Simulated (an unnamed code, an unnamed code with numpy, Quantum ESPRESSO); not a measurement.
# KNaF2 (invented, alpha-NaFeO2 type): band edges in two programs, part 6 of 6

Wanted: the same band-edge quantities of KNaF2 (invented, alpha-NaFeO2 type) from two programs at one cell.

Quantum ESPRESSO 7.5 and the unnamed code; DFT PBEsol, scalar-relativistic, plane waves, GBRV ultrasoft pseudopotentials (the session's first sound run).

So far, gap on the ground-state mesh (eV): step 2 (ground state, Quantum ESPRESSO) 6.07; step 9 (bands over the whole zone, the unnamed code, PBEsol) 6.08; step 10 (effective masses, the unnamed code, PBEsol) 6.08.

### Step 11. Transport from the interpolated bands, the unnamed code (continued)

Mean of the diagonal. Table of Seebeck coefficient by p-type doping:

```
p-type doping (cm^-3)  300 K (μV/K)  600 K (μV/K)  900 K (μV/K)
               1.0e17          1028          1148          1185
               1.0e18           830           950           987
               3.0e18           735           855           892
               1.0e19           632           751           788
               3.0e19           538           656           694
               1.0e20           437           553           590
               3.0e20           350           459           495
               1.0e21           264           357           392
```

Settings: bands on 12×12×12 points, 1087 star functions (5 a point), sums on 81×81×81; no shift of the gap.

The thermal density-of-states mass of electrons, 0.54 mₑ, agrees with 0.54 mₑ from the curvature and the valley count.

### Step 12. Deformation potentials, the unnamed code

Numbers from this step:

- modulus for uniform scaling (Voigt): 38.4 GPa
- conduction volume potential: -1.196 eV, from the deepest semicore band
- valence volume potential: 3.591 eV, from the deepest semicore band
- longitudinal constants: 62.3, 62.3, 68.3 GPa, along x, y and z of the run's Cartesian frame, ions relaxed
- bulk modulus: 38.3 GPa
- volume deformation potential of the gap: -4.787 eV, dE_gap/dlnV

Central differences at +-0.005; hydro per unit volume strain; mean over a degenerate set; potential at the nuclei: smooth potential under a Gaussian of 0.2 Å, mean over atoms; neither reference gives absolute potentials; axial rows are left out, since a level close to the edge can cross it under strain. Deformation, by row:

```
strain        band  point  kx (Å⁻¹)  ky (Å⁻¹)  kz (Å⁻¹)  dE/d(strain), from the electrostatic potential at the nuclei (eV)  the same from the deepest semicore band (eV)  lowest branch less the mean (eV)  highest branch less the mean (eV)
 hydro  conduction      Γ         0         0         0                                                                  -                                        -1.196                                 -                                  -
 hydro     valence      Γ         0         0         0                                                                  -                                         3.591                                 -                                  -
```

One per cent more volume, by uniform scaling, moves the gap of 6.08 eV by -48 meV.

### Step 13. Zone-centre phonons and dielectric response, the unnamed code

The force constants come from the linear response of the density to a displacement.

This step: DFT PBEsol, scalar-relativistic, plane waves, PAW; PAW set soft_1 (unnamed code).

File input.yaml:

```yaml
crystal:
  lattice:
    - [1.7509650222, 1.0109201269, 5.801331318]
    - [-1.7509650222, 1.0109201269, 5.801331318]
    - [0.0, -2.0218402538, 5.801331318]
  atoms:
    - { symbol: Na, position: [0.0, 0.0, 0.0] }
    - { symbol: K, position: [0.5, 0.5, 0.5] }
    - { symbol: F, position: [0.2599864597, 0.2599864597, 0.2599864597] }
    - { symbol: F, position: [0.7400135403, 0.7400135403, 0.7400135403] }
kpoints:
  mp_grid: { grid: [9, 9, 9] }
hamiltonian:
  xc: pbesol
  pseudopotentials: { kind: paw, paw: { folder: soft_1 }, xc_functional: pbe }
scf:
  occupations: { method: fixed }
output:
  eigenvalues: true
phonons:
  method: dfpt
  dielectric: true
  rigid_motions: translations
```

Launch:

```
dft run input.yaml --threads 4 --pin off --max-ram 9216MiB --backend cpu --events-out ev --progress --plain --runs-dir out
```

Numbers of over 12 decimals in the logs are rounded to 6 here.

Log:

```text
[...]
Crystal: 4 atoms, lattice volume = 61.613 Å³
Basis set: ecut = 420 eV, 1213 PW (Γ), exchange–correlation on 90×90×90 points (8 copies of the dense FFT grid, shifted against one another)
Bands: 20, of which v1, the nominal top of the filled ones, is band 16 counted from 1 (15 counted from 0)
Symmetry: 12 space group operations
k-points: 205 of 729 (irreducible under 2 space group operations, time reversal used)
[...]
optical modes at Γ + LO–TO along q̂ = [1.0000, 0.0000, 0.0000]:
      ω (cm⁻¹)  modes    IR ((D/Å)²/amu)
[...]
optical modes at Γ + LO–TO along q̂ = [0.0000, 1.0000, 0.0000]:
      ω (cm⁻¹)  modes    IR ((D/Å)²/amu)
[...]
optical modes at Γ + LO–TO along q̂ = [0.0000, 0.0000, 1.0000]:
      ω (cm⁻¹)  modes    IR ((D/Å)²/amu)
[...]
195.07      2             9.3096
        243.01      1             0.0080
        280.91      1             0.0000
        358.25      1             4.9454
[key lines of the parts left out:]
SCF converged after 10 iterations
Free energy (F): -4597.907006 eV
Fermi energy:    1.374176 eV
```

The job ended after 85 s (4 threads of Intel Xeon Platinum 8375C at 2.90GHz (Ice Lake), shared host; peak memory 1.4 GiB).

This step gave:

```yaml
free_energy: -4597.9070 eV
vbm_k: 0, 0, 0
cbm_k: 0, 0, 0
point_group: -3m
```

ε∞:

```
1.99 0.00 0.00
0.00 1.99 0.00
0.00 0.00 2.00
```

ε₀ (ions relaxed, fixed cell):

```
6.28 0.00 0.00
0.00 6.28 0.00
0.00 0.00 6.06
```

Born charge (rows field, columns displacement) (e), principal values of the symmetric part by kind of site:

```
atom  atoms with these values    low  middle   high   mean
 Na1                        1   1.05    1.05   1.09   1.06
  K2                        1   1.12    1.12   1.14   1.13
  F3                        2  -1.11   -1.08  -1.08  -1.09
```

In full for Na1:

```
1.05 0.00 0.00
0.00 1.05 0.00
0.00 0.00 1.09
```

The ions raise the dielectric constant from 1.99 to 6.21, as means over the axes. At Γ itself the modes leave out the LO-TO term; with it the longitudinal polar modes lie above their transverse partners.

### Step 14. Summary of results

```yaml
gap: 6.07 (Quantum ESPRESSO), 6.08 (unnamed code) eV
electron_conductivity_mass: 0.541 (Quantum ESPRESSO), 0.542 (unnamed code) mₑ
seebeck_n_type_1e19_cm_minus3_300_k: -222 (Quantum ESPRESSO), -222 (unnamed code) µV/K
seebeck_p_type_1e19_cm_minus3_300_k: 631 (Quantum ESPRESSO), 632 (unnamed code) µV/K
volume_deformation_potential_of_the_gap: -4.76 (Quantum ESPRESSO), -4.79 (unnamed code) eV
bulk_modulus: 39 (Quantum ESPRESSO), 38.3 (unnamed code) GPa
eps_infinity: 1.99 (Quantum ESPRESSO), 1.99 (unnamed code)
static_dielectric_constant: 6.01 (Quantum ESPRESSO), 6.21 (unnamed code)
```

In words: The gaps differ by 9 meV. Among the quantities of the table that exceed 0.2 in their units, and the masses, the largest relative difference is in the static dielectric constant (3 %), and the median over these 8 is 0.2 %. The programs use different potentials, which explains part of the differences. The dielectric responses stand on different k-meshes in the two programs, which bears on ε∞ and the Born charges. Potentials of a single edge depend on each program's reference level, so only differences of edges are ranked here. The runs shown took, of CPU time, 5.8 min in the unnamed code, on shared hosts. The structure was relaxed in Quantum ESPRESSO beforehand. The strained runs behind the potentials are not shown. Semilocal functionals usually give gaps that are too small, and light masses that are too light along with them. The structure was built on a prototype and is not known to exist; its stability against other structures was not tested. The PAW files were made for PBE, whichever functional acts on the valence electrons. Heavy hole masses rest on level differences of a few meV, which the changing plane-wave count disturbs at this cutoff; they can be off by a quarter.

[Launcher and loader lines and one remark on files are left out of these logs.]

[Logs are printed without paths, hosts, clocks, repeated set-up lines and the standing remarks that a program may print on its own settings, such as how far it seeks lower states.]

[Hosts, paths, dates, database ids (printed as entryN), source tags and the programs' standing remarks are cut or masked in the printed files.]
